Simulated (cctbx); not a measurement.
**What is wrong with this refinement?**

Cell a = 6.1000 Å, b = 6.2220 Å, c = 8.6580 Å, α = 90.00°, β = 90.00°, γ = 90.00°; space group Imma (no. 74).

Simulated single-crystal data (cctbx): Mo Kα, λ = 0.71073 Å, to d = 0.6 Å, 70 % of the full sphere, strongest reflection 20000 counts, noise from counting, a 3 % proportional error and a noise floor of 15 counts (s.d.); no absorption.

An anisotropic refinement with weights 1/σ² prints:

```text
Rint 0.038, 455 unique reflections to 0.60 A
cycle     R1     wR2    GooF  max shift (A)
   1  0.0500  0.1143   3.553   0.01524
   2  0.0259  0.0567   1.763   0.00001
final R1 0.0259 wR2 0.0567 GooF 1.763  parameters 20  data/parameter 22.8
atom        x        y        z      Ueq    occ   su(xyz)  su(Uiso or U11)
Ru1    0.75000  0.75000  0.25000   0.0146  1.000  0.00000  0.0002
Mo1    0.50000  0.00000  0.00000   0.0142  1.000  0.00000  0.0002
O1     0.22072  0.75000  0.48737   0.0298  1.000  0.00100  0.0021
O2     0.50000  0.03252  0.75967   0.0175  1.000  0.00073  0.0020
difference map: max 6.29 min -2.07 rms 0.39
Q1    0.0000  0.2500  0.1165    4    6.29  2.04 A from O1
Q2    0.0000  0.2500  0.8422    4    1.60  1.62 A from O2
Q3    0.0000  0.2500  0.3383    4    1.40  1.89 A from O2
Q4    0.1126  0.2500  0.0835    8    1.32  1.31 A from O1
Q5    0.2201  0.2500  0.0426    8    1.29  0.60 A from O1
Q6    0.2145  0.2500  0.5466    8    1.22  0.30 A from O1
```

Q: Accept it or mend it, and why?

Mend it. The fault: an atom left out, Li at (1/2, 3/4, 0.6177). Against the right model at the same level, R1 goes from 0.0134 to 0.0259 and GooF from 0.93 to 1.76 and the top difference peak, 6.3 e/Å³, lies 2.04 Å from O1. Q1 is the missing atom. With scattering power missing, scale and phases suffer, so peaks may also grow on the heavy atoms.

The compound is LiMoRuO4. The right model at the same level gives:

```text
Rint 0.038, 455 unique reflections to 0.60 A
cycle     R1     wR2    GooF  max shift (A)
   1  0.0419  0.1033   3.226   0.01644
   2  0.0134  0.0299   0.933   0.00002
final R1 0.0134 wR2 0.0299 GooF 0.933  parameters 24  data/parameter 19.0
atom        x        y        z      Ueq    occ   su(xyz)  su(Uiso or U11)
Ru1    0.75000  0.75000  0.25000   0.0146  1.000  0.00000  0.0001
Mo1    0.50000  0.00000  0.00000   0.0142  1.000  0.00000  0.0001
O1     0.22078  0.75000  0.48779   0.0302  1.000  0.00053  0.0011
O2     0.50000  0.03248  0.75945   0.0174  1.000  0.00038  0.0011
Li1    0.50000  0.75000  0.61670   0.0267  1.000  0.00105  0.0044
difference map: max 1.50 min -1.29 rms 0.31
Q1    0.0000  0.2500  0.8343    4    1.50  1.58 A from O2
Q2    0.0000  0.2500  0.3323    4    1.32  1.87 A from Li1
Q3    0.2089  0.2500  0.6304    8    1.17  1.03 A from O1
Q4    0.1233  0.2500  0.2309    8    1.00  1.24 A from Li1
Q5    0.1633  0.2500  0.4609    8    1.00  0.57 A from O1
Q6    0.1252  0.2500  0.7266    8    0.99  0.79 A from Ru1
```

Isotropic U is held between 0.0001 and 1 Å² by the program, and listed peak heights are interpolated, so they can pass the grid's maximum.

The model was made for the exercise: a known structure type with other elements put in, its volume estimated, not relaxed; displacement parameters are assumed.

Measured cost of the runs behind these results (cctbx, LiMoRuO4), all on 1 thread of Arm Neoverse N1, shared host:

| run | wall time |
| --- | --- |
| refinement | 0.51 s |
| refinement (altered settings) | 0.5 s |

[Middle refinement cycles are left out of these outputs.]

[Logs are printed without paths, hosts, clocks, repeated set-up lines and the standing remarks that a program may print on its own settings, such as how far it seeks lower states.]
